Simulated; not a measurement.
# BP (model cell, started as NiAs type): a soft mode frozen in, part 2 of 3

Wanted: the energy along a soft mode of BP (model cell, started as NiAs type) and the structure at the end.

DFT PBE, scalar-relativistic, plane waves, PAW; PAW set soft_1.

So far, highest frequency on the path or at a solved wavevector (cm⁻¹): step 2 (phonons on a q mesh) 489. Also lowest frequency on the path (cm⁻¹): step 2 -441.

The structure was built from a prototype and need not be the compound's stable phase.

## (5) Energy along the mode, all amplitudes (two of the runs are shown above)

An imaginary frequency means negative curvature, so the energy should fall and then rise again as anharmonic terms take over.

This step gave:

```yaml
depth_at_the_lowest_point_sampled: 158.5 meV/atom
largest_atomic_shift_at_that_point: 0.6 Å
```

The energy from the parent by largest atomic shift:

```csv
largest atomic shift (Å),energy from the parent (meV/atom)
0.000,0
0.040,-1.23
0.080,-4.84
0.140,-14.3
0.220,-33.1
0.320,-64.0
0.450,-109
0.600,-159
```

Displacement at unit largest shift by atom:

```csv
atom,x (Å),y (Å),z (Å),size
B1,0.00,0.00,0.50,0.50
B2,0.00,0.00,0.50,0.50
B3,0.00,0.00,-1.00,1.00
B4,0.00,0.00,0.50,0.50
B5,0.00,0.00,0.50,0.50
B6,0.00,0.00,-1.00,1.00
P7,0.00,0.00,0.00,0.00
P8,0.00,0.00,0.00,0.00
P9,0.00,0.00,0.00,0.00
P10,0.00,0.00,0.00,0.00
P11,0.00,0.00,0.00,0.00
P12,0.00,0.00,0.00,0.00
```

The lowest of the steps tried is the last one, at 0.6 Å, 159 meV/atom below the parent; the bottom of the well need not coincide with a step.

## (6) Relaxation from the frozen mode

Starting from the lowest point found, all atoms and the cell are let go, so that strain and other modes of the same symmetry can join in.

File input.yaml:

```yaml
crystal:
  lattice:
    - [0.0, 0.0, 5.077006975]
    - [4.5993335325, 2.6554264531, 0.0]
    - [1.0e-10, 5.3108529062, 0.0]
  atoms:
    - { symbol: B, position: [0.0590942196, 0.6666668679, 0.6666664654] }
    - { symbol: B, position: [0.0590942196, 2.012e-07, -2.012e-07] }
    - { symbol: B, position: [-0.1181798652, 0.3333329309, 0.3333337358] }
    - { symbol: B, position: [0.5590942196, 0.6666664654, 0.6666668679] }
    - { symbol: B, position: [0.5590942196, -2.012e-07, 2.012e-07] }
    - { symbol: B, position: [0.3818201348, 0.3333337358, 0.3333329309] }
    - { symbol: P, position: [0.2499998832, 1.0, 0.3333333333] }
    - { symbol: P, position: [0.2499998832, 0.3333333333, 0.6666666667] }
    - { symbol: P, position: [0.2500002336, 0.6666666667, 0.0] }
    - { symbol: P, position: [0.7499998832, 0.3333333333, 1.0] }
    - { symbol: P, position: [0.7499998832, 0.6666666667, 0.3333333333] }
    - { symbol: P, position: [0.7500002336, 0.0, 0.6666666667] }
kpoints:
  mp_grid: { grid: [8, 9, 9] }
hamiltonian:
  xc: pbe
  pseudopotentials: { kind: paw, paw: { folder: soft_1 } }
scf:
  occupations: { method: methfessel_paxton, width: 0.2 }
output:
  forces: true
  stress: true
  eigenvalues: true
relax:
  adjacent_minimum: "off"
  f_tol: 0.002
  max_steps: 120
  cell: { stress_tol: 0.03 }
```

Command:

```console
> dft run input.yaml --threads 4 --pin off --max-ram 10240MiB --backend cpu --events-out ev --progress --plain --runs-dir out
```

Numbers of over 12 decimals in the logs are rounded to 6 here.

What it wrote:

```text
[...]
Crystal: 12 atoms, lattice volume = 124.013 Å³
Basis set: ecut = 420 eV, 2387 PW (Γ), exchange–correlation on 72×72×72 points (8 copies of the dense FFT grid, shifted against one another)
Bands: 36, of which v1, the nominal top of the filled ones, is band 24 counted from 1 (23 counted from 0)
Symmetry: 12 space group operations
[...]
k-points: 60 of 648 (time reversal used)
[...]
SCF iter   1: F=—  HF=-5464.656654 eV  |F-HF|=—  |Δ(HF+E_count)|=         —  Δρ=7.44e-2  dr2=7.41e0  ethr=3.10e-3  ⟨swp⟩=6.5  Hψ=11001  notcnv=0
[...]
SCF iter   7: F=-5462.319645 eV  HF=-5462.319645 eV  |F-HF|=7.71e-9  |Δ(HF+E_count)|=   2.84e-7  S|Δr|=    0.00e0  Δρ=5.45e-6  dr2=2.28e-8  ethr=2.08e-10  ⟨swp⟩=12.8  Hψ=11380  notcnv=0
SCF 1 converged in 7 iterations: F = -5462.319645 eV  dr2 = 2.28e-8
[...]
relax step   1: F+E_penalty+E_count = -5462.31964462 eV  Δ(F+E_penalty+E_count) = +0.000e0 eV  max|allowed force component| = 1.235e0 eV/Å  Δτ_max = 0.0000 Å  P = +7.945 GPa  Ω = 124.013 Å³  (7 SCF iters, dr2 threshold 1.00e-7 eV, accepted)
Crystal: 12 atoms, lattice volume = 131.769 Å³
Basis set: ecut = 420 eV, 2543 PW (Γ), exchange–correlation on 72×72×72 points (8 copies of the dense FFT grid, shifted against one another)
[...]
SCF iter   6: F=-5463.570301 eV  HF=-5463.570301 eV  |F-HF|=3.86e-8  |Δ(HF+E_count)|=   1.22e-6  S|Δr|=    0.00e0  Δρ=1.09e-5  dr2=1.38e-7  ethr=2.50e-9  ⟨swp⟩=8.1  Hψ=10239  notcnv=0
SCF 2 converged in 6 iterations: F = -5463.570301 eV  dr2 = 1.38e-7
[...]
relax step   2: F+E_penalty+E_count = -5463.57030149 eV  Δ(F+E_penalty+E_count) = -1.251e0 eV  max|allowed force component| = 1.506e0 eV/Å  Δτ_max = 0.1555 Å  P = +0.613 GPa  Ω = 131.769 Å³  energy of the carried Pulay correction = -3.669e-3 eV  (6 SCF iters, dr2 threshold 1.20e-6 eV, accepted)
Crystal: 12 atoms, lattice volume = 135.371 Å³
Basis set: ecut = 420 eV, 2629 PW (Γ), exchange–correlation on 72×72×72 points (8 copies of the dense FFT grid, shifted against one another)
[...]
SCF iter   6: F=-5464.471315 eV  HF=-5464.471315 eV  |F-HF|=7.78e-8  |Δ(HF+E_count)|=   7.83e-7  S|Δr|=    0.00e0  Δρ=1.13e-5  dr2=1.47e-7  ethr=2.50e-9  ⟨swp⟩=8.4  Hψ=10539  notcnv=0
SCF 3 converged in 6 iterations: F = -5464.471315 eV  dr2 = 1.47e-7
[...]
relax step   3: F+E_penalty+E_count = -5464.47131528 eV  Δ(F+E_penalty+E_count) = -9.010e-1 eV  max|allowed force component| = 1.085e0 eV/Å  Δτ_max = 0.1924 Å  P = +0.528 GPa  Ω = 135.371 Å³  energy of the carried Pulay correction = -5.298e-3 eV  (6 SCF iters, dr2 threshold 1.20e-6 eV, accepted)
[... from here on, the SCF cycles and remarks between the steps are left out ...]
relax step   4: F+E_penalty+E_count = -5465.28108527 eV  Δ(F+E_penalty+E_count) = -8.098e-1 eV  max|allowed force component| = 9.143e-1 eV/Å  Δτ_max = 0.1624 Å  P = +0.080 GPa  Ω = 143.635 Å³  energy of the carried Pulay correction = -8.871e-3 eV  (6 SCF iters, dr2 threshold 1.20e-6 eV, accepted)
relax step   5: F+E_penalty+E_count = -5466.74726159 eV  Δ(F+E_penalty+E_count) = -1.466e0 eV  max|allowed force component| = 1.253e0 eV/Å  Δτ_max = 0.1990 Å  P = +1.254 GPa  Ω = 154.310 Å³  energy of the carried Pulay correction = -1.318e-2 eV  (6 SCF iters, dr2 threshold 1.20e-6 eV, accepted)
relax step   6: F+E_penalty+E_count = -5468.36579339 eV  Δ(F+E_penalty+E_count) = -1.619e0 eV  max|allowed force component| = 8.692e-1 eV/Å  Δτ_max = 0.1821 Å  P = -0.433 GPa  Ω = 166.304 Å³  energy of the carried Pulay correction = -1.764e-2 eV  (7 SCF iters, dr2 threshold 1.20e-6 eV, accepted)
relax step   7: F+E_penalty+E_count = -5469.13456506 eV  Δ(F+E_penalty+E_count) = -7.688e-1 eV  max|allowed force component| = 3.637e-1 eV/Å  Δτ_max = 0.1176 Å  P = +0.335 GPa  Ω = 172.934 Å³  energy of the carried Pulay correction = -1.996e-2 eV  (6 SCF iters, dr2 threshold 1.20e-6 eV, accepted)
relax step   8: F+E_penalty+E_count = -5469.38933148 eV  Δ(F+E_penalty+E_count) = -2.548e-1 eV  max|allowed force component| = 1.226e-1 eV/Å  Δτ_max = 0.0412 Å  P = +0.616 GPa  Ω = 178.734 Å³  energy of the carried Pulay correction = -2.191e-2 eV  (5 SCF iters, dr2 threshold 1.20e-6 eV, accepted)
relax step   9: F+E_penalty+E_count = -5469.43218099 eV  Δ(F+E_penalty+E_count) = -4.285e-2 eV  max|allowed force component| = 1.258e-3 eV/Å  Δτ_max = 0.0154 Å  P = -0.195 GPa  Ω = 184.258 Å³  energy of the carried Pulay correction = -2.369e-2 eV  (5 SCF iters, dr2 threshold 1.20e-6 eV, accepted)
relax step  10: F+E_penalty+E_count = -5469.43246313 eV  Δ(F+E_penalty+E_count) = -2.821e-4 eV  max|allowed force component| = 5.711e-4 eV/Å  Δτ_max = 0.0002 Å  P = +0.009 GPa  Ω = 183.924 Å³  energy of the carried Pulay correction = -2.359e-2 eV  (4 SCF iters, dr2 threshold 1.73e-7 eV, accepted)
relax step  11: F+E_penalty+E_count = -5469.83227684 eV  Δ(F+E_penalty+E_count) = -3.998e-1 eV  max|allowed force component| = 5.711e-4 eV/Å  Δτ_max = 0.0000 Å  P = +1.580 GPa  Ω = 183.924 Å³  stress off target by 3.57e0 GPa  SCF on the basis re-selected at this cell (its energy is not comparable with the rows above)  (7 SCF iters)
relax step  12: F+E_penalty+E_count = -5469.95353449 eV  Δ(F+E_penalty+E_count) = -1.213e-1 eV  max|allowed force component| = 2.390e-3 eV/Å  Δτ_max = 0.0001 Å  P = +0.964 GPa  Ω = 190.933 Å³  energy of the carried Pulay correction = -2.515e-3 eV  (5 SCF iters, dr2 threshold 1.20e-6 eV, accepted)
relax step  13: F+E_penalty+E_count = -5470.02809820 eV  Δ(F+E_penalty+E_count) = -7.456e-2 eV  max|allowed force component| = 1.689e-3 eV/Å  Δτ_max = 0.0001 Å  P = +0.561 GPa  Ω = 197.839 Å³  energy of the carried Pulay correction = -5.940e-3 eV  (5 SCF iters, dr2 threshold 1.20e-6 eV, accepted)
relax step  14: F+E_penalty+E_count = -5470.06906880 eV  Δ(F+E_penalty+E_count) = -4.097e-2 eV  max|allowed force component| = 7.749e-4 eV/Å  Δτ_max = 0.0001 Å  P = +0.259 GPa  Ω = 204.603 Å³  energy of the carried Pulay correction = -1.041e-2 eV  (5 SCF iters, dr2 threshold 1.20e-6 eV, accepted)
relax step  15: F+E_penalty+E_count = -5470.08567348 eV  Δ(F+E_penalty+E_count) = -1.660e-2 eV  max|allowed force component| = 6.347e-5 eV/Å  Δτ_max = 0.0001 Å  P = +0.050 GPa  Ω = 211.435 Å³  energy of the carried Pulay correction = -1.515e-2 eV  (5 SCF iters, dr2 threshold 1.20e-6 eV, accepted)
relax step  16: F+E_penalty+E_count = -5470.08623470 eV  Δ(F+E_penalty+E_count) = -5.612e-4 eV  max|allowed force component| = 5.656e-6 eV/Å  Δτ_max = 0.0000 Å  P = +0.012 GPa  Ω = 214.047 Å³  energy of the carried Pulay correction = -1.689e-2 eV  (5 SCF iters, dr2 threshold 1.38e-7 eV, accepted)
relax step  17: F+E_penalty+E_count = -5470.08592643 eV  Δ(F+E_penalty+E_count) = +3.083e-4 eV  max|allowed force component| = 5.210e-6 eV/Å  Δτ_max = 0.0000 Å  P = +0.002 GPa  Ω = 214.645 Å³  energy of the carried Pulay correction = -1.728e-2 eV  (5 SCF iters, dr2 threshold 4.78e-9 eV, accepted)
relax step  18: F+E_penalty+E_count = -5470.12820717 eV  Δ(F+E_penalty+E_count) = -4.228e-2 eV  max|allowed force component| = 5.097e-6 eV/Å  Δτ_max = 0.0000 Å  P = +0.152 GPa  Ω = 214.645 Å³  stress off target by 4.28e-1 GPa  SCF on the basis re-selected at this cell (its energy is not comparable with the rows above)  (6 SCF iters)
relax step  19: F+E_penalty+E_count = -5470.13857655 eV  Δ(F+E_penalty+E_count) = -1.037e-2 eV  max|allowed force component| = 5.884e-5 eV/Å  Δτ_max = 0.0000 Å  P = +0.114 GPa  Ω = 220.724 Å³  energy of the carried Pulay correction = -1.914e-3 eV  (5 SCF iters, dr2 threshold 4.58e-7 eV, accepted)
relax step  20: F+E_penalty+E_count = -5470.14188853 eV  Δ(F+E_penalty+E_count) = -3.312e-3 eV  max|allowed force component| = 4.440e-5 eV/Å  Δτ_max = 0.0000 Å  P = +0.051 GPa  Ω = 227.391 Å³  energy of the carried Pulay correction = -4.607e-3 eV  (6 SCF iters, dr2 threshold 1.30e-7 eV, accepted)
relax step  21: F+E_penalty+E_count = -5470.14154285 eV  Δ(F+E_penalty+E_count) = +3.457e-4 eV  max|allowed force component| = 1.672e-5 eV/Å  Δτ_max = 0.0000 Å  P = +0.005 GPa  Ω = 229.422 Å³  energy of the carried Pulay correction = -5.571e-3 eV  (6 SCF iters, dr2 threshold 1.21e-8 eV, accepted)
relax step  22: F+E_penalty+E_count = -5470.14093337 eV  Δ(F+E_penalty+E_count) = +6.095e-4 eV  max|allowed force component| = 1.193e-5 eV/Å  Δτ_max = 0.0000 Å  P = -0.011 GPa  Ω = 230.919 Å³  energy of the carried Pulay correction = -6.327e-3 eV  (6 SCF iters, dr2 threshold 2.28e-9 eV, accepted)
relax step  23: F+E_penalty+E_count = -5470.14967712 eV  Δ(F+E_penalty+E_count) = -8.744e-3 eV  max|allowed force component| = 1.346e-5 eV/Å  Δτ_max = 0.0000 Å  P = -0.003 GPa  Ω = 230.919 Å³  stress off target by 6.39e-2 GPa  SCF on the basis re-selected at this cell (its energy is not comparable with the rows above)  (6 SCF iters)
relax step  24: F+E_penalty+E_count = -5470.15022037 eV  Δ(F+E_penalty+E_count) = -5.432e-4 eV  max|allowed force component| = 2.019e-5 eV/Å  Δτ_max = 0.0000 Å  P = -0.007 GPa  Ω = 234.261 Å³  energy of the carried Pulay correction = -8.891e-4 eV  (6 SCF iters, dr2 threshold 1.02e-8 eV, accepted)
relax step  25: F+E_penalty+E_count = -5470.14981167 eV  Δ(F+E_penalty+E_count) = +4.087e-4 eV  max|allowed force component| = 1.207e-5 eV/Å  Δτ_max = 0.0000 Å  P = -0.004 GPa  Ω = 236.200 Å³  energy of the carried Pulay correction = -1.459e-3 eV  (8 SCF iters, accepted)
relax step  26: F+E_penalty+E_count = -5470.14972699 eV  Δ(F+E_penalty+E_count) = +8.468e-5 eV  max|allowed force component| = 5.798e-6 eV/Å  Δτ_max = 0.0000 Å  P = -0.001 GPa  Ω = 236.486 Å³  energy of the carried Pulay correction = -1.547e-3 eV  (6 SCF iters, accepted)
[...]
SCF iter   5: F=-5470.151449 eV  HF=-5470.151449 eV  |F-HF|=2.73e-12  |Δ(HF+E_count)|=  7.73e-11  S|Δr|=    0.00e0  Δρ=1.16e-7  dr2=2.17e-11  ethr=1.00e-12  ⟨swp⟩=11.4  Hψ=11733  notcnv=0
SCF 27 converged in 5 iterations: F = -5470.151449 eV  dr2 = 2.17e-11
[...]
relax step  27: F+E_penalty+E_count = -5470.15144909 eV  Δ(F+E_penalty+E_count) = -1.722e-3 eV  max|allowed force component| = 5.785e-6 eV/Å  Δτ_max = 0.0000 Å  P = -0.001 GPa  Ω = 236.486 Å³  stress off target by 1.07e-2 GPa  SCF on the basis re-selected at this cell (its energy is not comparable with the rows above)  (5 SCF iters)
[...]
SCF converged after 5 iterations
[...]
Free energy (F): -5470.151449 eV
[...]
Internal energy: -5470.152333 eV  (E = F + TS)
E sigma→0 (E₀):  -5470.151670 eV
Entropy (-TS):   0.000884 eV (0.074 meV/atom)
Fermi energy:    3.595775 eV
Step filling:    the computed levels leave a gap of 0.5838 eV = 2.9 smearing widths at the electron count; against every level under it full and every level over it empty, smearing changes F+E_penalty+E_count by +0.178 meV and its σ→0 estimate by -0.043 meV
[...]
--- Stress (GPa, compression-positive) ---
       -0.006906      -0.000000      -0.000000
       -0.000000      -0.006906       0.000000
       -0.000000       0.000000       0.010722
  P = ⅓ Tr σ = -0.0010 GPa (-0.010 kbar)
--- Band table (eV; the first three rows and the last of 60) ---
  k-point 0: bands = [... 20 lower, 3.2077, 3.2077, 3.2077, 3.2077, 3.8058, 3.8058, 4.4626, 4.4626, ... 8 higher]
  k-point 1: bands = [... 20 lower, 2.6296, 2.8948, 2.9350, 3.0269, 4.2051, 4.2864, 4.5782, 4.7315, ... 8 higher]
  k-point 2: bands = [... 20 lower, 1.8237, 2.4574, 2.4981, 2.5999, 4.5939, 4.6763, 5.0890, 5.4140, ... 8 higher]
  k-point 59: bands = [... 20 lower, 0.8330, 0.8330, 0.8330, 0.8330, 6.3844, 6.3844, 6.3844, 6.3844, ... 8 higher]
--- Relaxed structure (23 steps of the walk, 23 accepted, 4 SCFs on fresh bases) ---
  F+E_penalty+E_count = -5470.15144909 eV   max|allowed force component| = 5.785e-6 eV/Å   (the final SCF, on the basis selected at the relaxed cell)
  cell:  # Å, volume = 236.4858 Å³
    - [0, 0, 8.811434]
    - [4.821083, 2.783453, 0]
    - [5.241075944065761e-11, 5.566907, 0]
  atoms:
    - { symbol: B, position: [0.208335, 0.666667, 0.666667] }
    - { symbol: B, position: [0.208335, 4.6575969784295435e-18, -6.040738162262903e-18] }
    - { symbol: B, position: [-0.291665, 0.333333, 0.333333] }
    - { symbol: B, position: [0.708335, 0.666667, 0.666667] }
    - { symbol: B, position: [0.708335, -5.3136484068684684e-18, 3.930480753255507e-18] }
    - { symbol: B, position: [0.208335, 0.333333, 0.333333] }
    - { symbol: P, position: [0.208335, 1.000000, 0.333333] }
    - { symbol: P, position: [0.208335, 0.333333, 0.666667] }
    - { symbol: P, position: [0.208335, 0.666667, 8.517482441572355e-9] }
    - { symbol: P, position: [0.708335, 0.333333, 1.000000] }
    - { symbol: P, position: [0.708335, 0.666667, 0.333333] }
    - { symbol: P, position: [0.708335, 8.517482440907234e-9, 0.666667] }
```

Wall time 4.6 min (4 threads of Arm Neoverse V1, shared host); peak memory 0.68 GiB.

Step by step (22 of 27):

```csv
step,energy less that of the first step (eV),largest force component (eV/Å),pressure (GPa),volume (Å³)
1,0.0000,1.2350,7.95,124.01
2,-1.2507,1.5058,0.61,131.77
3,-2.1517,1.0855,0.53,135.37
5,-4.4276,1.2532,1.25,154.31
6,-6.0461,0.8692,-0.43,166.30
7,-6.8149,0.3637,0.33,172.93
8,-7.0697,0.1226,0.62,178.73
10,-7.1128,0.0006,0.01,183.92
11*,-7.5126,0.0006,1.58,183.92
12,-7.6339,0.0024,0.96,190.93
13,-7.7085,0.0017,0.56,197.84
15,-7.7660,0.0001,0.05,211.44
16,-7.7666,0.0000,0.01,214.05
17,-7.7663,0.0000,0.00,214.65
18*,-7.8086,0.0000,0.15,214.65
20,-7.8222,0.0000,0.05,227.39
21,-7.8219,0.0000,0.00,229.42
22,-7.8213,0.0000,-0.01,230.92
23*,-7.8300,0.0000,0.00,230.92
25,-7.8302,0.0000,0.00,236.20
26,-7.8301,0.0000,0.00,236.49
27*,-7.8318,0.0000,0.00,236.49
```

Relaxation steps marked * repeat the geometry before them on a plane-wave basis chosen anew for their cell, so energy and pressure can jump there. Other such steps can lie between the rows shown.

Forces are held to the 12 operations that the run works with; a distortion that breaks them can't arise in this run.

```csv
cell as run,before,after,change
a (Å),5.077,8.811,+73.6 %
b (Å),5.311,5.567,+4.8 %
c (Å),5.311,5.567,+4.8 %
volume (Å³/atom),10.33,19.71,+90.7 %
```

The atoms that moved most (Å, as changes of fractional coordinates times the final cell):

```csv
atom,dx,dy,dz,length
B3,0.000,0.000,-1.529,1.529
B6,0.000,0.000,-1.529,1.529
B5,0.000,0.000,1.315,1.315
B4,0.000,0.000,1.315,1.315
B1,0.000,0.000,1.315,1.315
B2,0.000,0.000,1.315,1.315
P12,0.000,0.000,-0.367,0.367
P9,0.000,0.000,-0.367,0.367
```

The relaxed structure:

```
B P
1.0
     0.00000    0.00000    8.81143
     4.82108    2.78345    0.00000
     0.00000    5.56691    0.00000
B P
6 6
Cartesian
  3.2141 5.5669 1.8357
  0.0000 0.0000 1.8357
  1.6070 2.7835 -2.5700
  3.2141 5.5669 6.2414
  0.0000 0.0000 6.2414
  1.6070 2.7835 1.8357
  4.8211 4.6391 1.8357
  1.6070 4.6391 1.8357
  3.2141 1.8556 1.8357
  1.6070 6.4947 6.2414
  3.2141 3.7113 6.2414
  0.0000 3.7113 6.2414
```

This step gave:

```
pressure          : -0.001030 GPa
volume per atom   : 19.71 Å³
gap on the k-mesh : 0.5838 eV
```

The distorted start has space group P6_3cm; the relaxation ends in P6_3/mmc.

## (7) The new phase in its own primitive cell

The relaxed structure is symmetrised, reduced to its primitive cell and relaxed tightly, as its phonons need.

System of this step: BP (model cell, started as NiAs type). The structure is hexagonal, space group P6_3/mmc (No. 194). The conventional cell has a = 3.214 Å, b = 3.214 Å, c = 8.811 Å, α = 90.00°, β = 90.00°, γ = 120.00°. B has 3 P at 1.86 Å nearest. Nearest to P lie 3 B at 1.86 Å. Farther neighbours are not listed.

input.yaml, the sections that differ from step 6:

```yaml
crystal:
  lattice:
    - [3.2140550319, 0.0, 0.0]
    - [-1.6070275159, 2.7834533068, 0.0]
    - [0.0, 0.0, 8.8114335042]
  atoms:
    - { symbol: B, position: [0.0, 0.0, 0.25] }
    - { symbol: B, position: [0.0, 0.0, 0.75] }
    - { symbol: P, position: [0.3333333333, 0.6666666667, 0.25] }
    - { symbol: P, position: [0.6666666667, 0.3333333333, 0.75] }
kpoints:
  mp_grid: { grid: [12, 12, 4] }
scf:
  occupations: { method: fixed }
relax:
  adjacent_minimum: "off"
  f_tol: 0.001
  max_steps: 60
  cell: { stress_tol: 0.01 }
# hamiltonian, output: as in step 6
```

What it wrote:

```text
[...]
Crystal: 4 atoms, lattice volume = 78.829 Å³
Basis set: ecut = 420 eV, 1589 PW (Γ), exchange–correlation on 48×48×120 points (8 copies of the dense FFT grid, shifted against one another)
Bands: 12, of which v1, the nominal top of the filled ones, is band 8 counted from 1 (7 counted from 0)
Symmetry: 24 space group operations
[...]
k-points: 57 of 576
[...]
--- Relaxed structure (3 steps of the walk, 3 accepted, 1 SCFs on fresh bases) ---
[...]
cell:  # Å, volume = 79.3598 Å³
    - [3.214023, -2.886719332673522e-11, 0]
    - [-1.607012, 2.783426, 0]
    - [0.0, 0, 8.870991]
  atoms:
    - { symbol: B, position: [0, 0, 0.250000] }
    - { symbol: B, position: [0, 0, 0.75] }
    - { symbol: P, position: [0.333333, 0.666667, 0.250000] }
    - { symbol: P, position: [0.666667, 0.333333, 0.75] }
[key lines of the parts left out:]
SCF converged after 7 iterations
Free energy (F): -1823.383425 eV
Fermi energy:    3.167572 eV
P = ⅓ Tr σ = 0.0041 GPa (0.041 kbar)
```

The job ended after 3.9 s (4 threads; peak memory 0.33 GiB; 15 s of CPU time).

Step by step:

```csv
step,energy less that of the first step (eV),largest force component (eV/Å),pressure (GPa),volume (Å³)
1,0.0000,0.0000,0.01,78.83
2,0.0000,0.0000,0.01,78.87
3,0.0001,0.0000,0.00,79.36
4*,0.0000,0.0000,0.00,79.36
```

Relaxation steps marked * repeat the geometry before them on a plane-wave basis chosen anew for their cell, so energy and pressure can jump there.

Forces are held to the 24 operations that the run works with; a distortion that breaks them can't arise in this run.

```csv
"conventional cell, symmetrised",before,after,change
a (Å),3.214,3.214,-0.0 %
b (Å),3.214,3.214,-0.0 %
c (Å),8.811,8.871,+0.7 %
volume (Å³/atom),19.71,19.84,+0.7 %
```

Final coordinates:

```xyz
4
Lattice="3.2140 0.0000 0.0000 -1.6070 2.7834 0.0000 0.0000 0.0000 8.8710" Properties=species:S:1:pos:R:3 pbc="T T T"
B     0.0000    0.0000    2.2177
B     0.0000    0.0000    6.6532
P     0.0000    1.8556    2.2177
P     1.6070    0.9278    6.6532
```

Numbers from this step:

```yaml
pressure: 0.004076 GPa
gap_on_the_k_mesh: 0.5962 eV
volume_per_atom: 19.84 Å³
direct_gap_on_mesh: 0.6093 eV
```

The forces vanish by symmetry and the pressure is 0.004 GPa, within the tolerances set. The cell now holds 19.84 Å³/atom.

(Part 2 of 3 ends here.)

[Logs are printed without paths, hosts, clocks, repeated set-up lines and the standing remarks that a program may print on its own settings, such as how far it seeks lower states.]

[Hosts, paths, dates, database ids (printed as entryN), source tags and the programs' standing remarks are cut or masked in the printed files.]
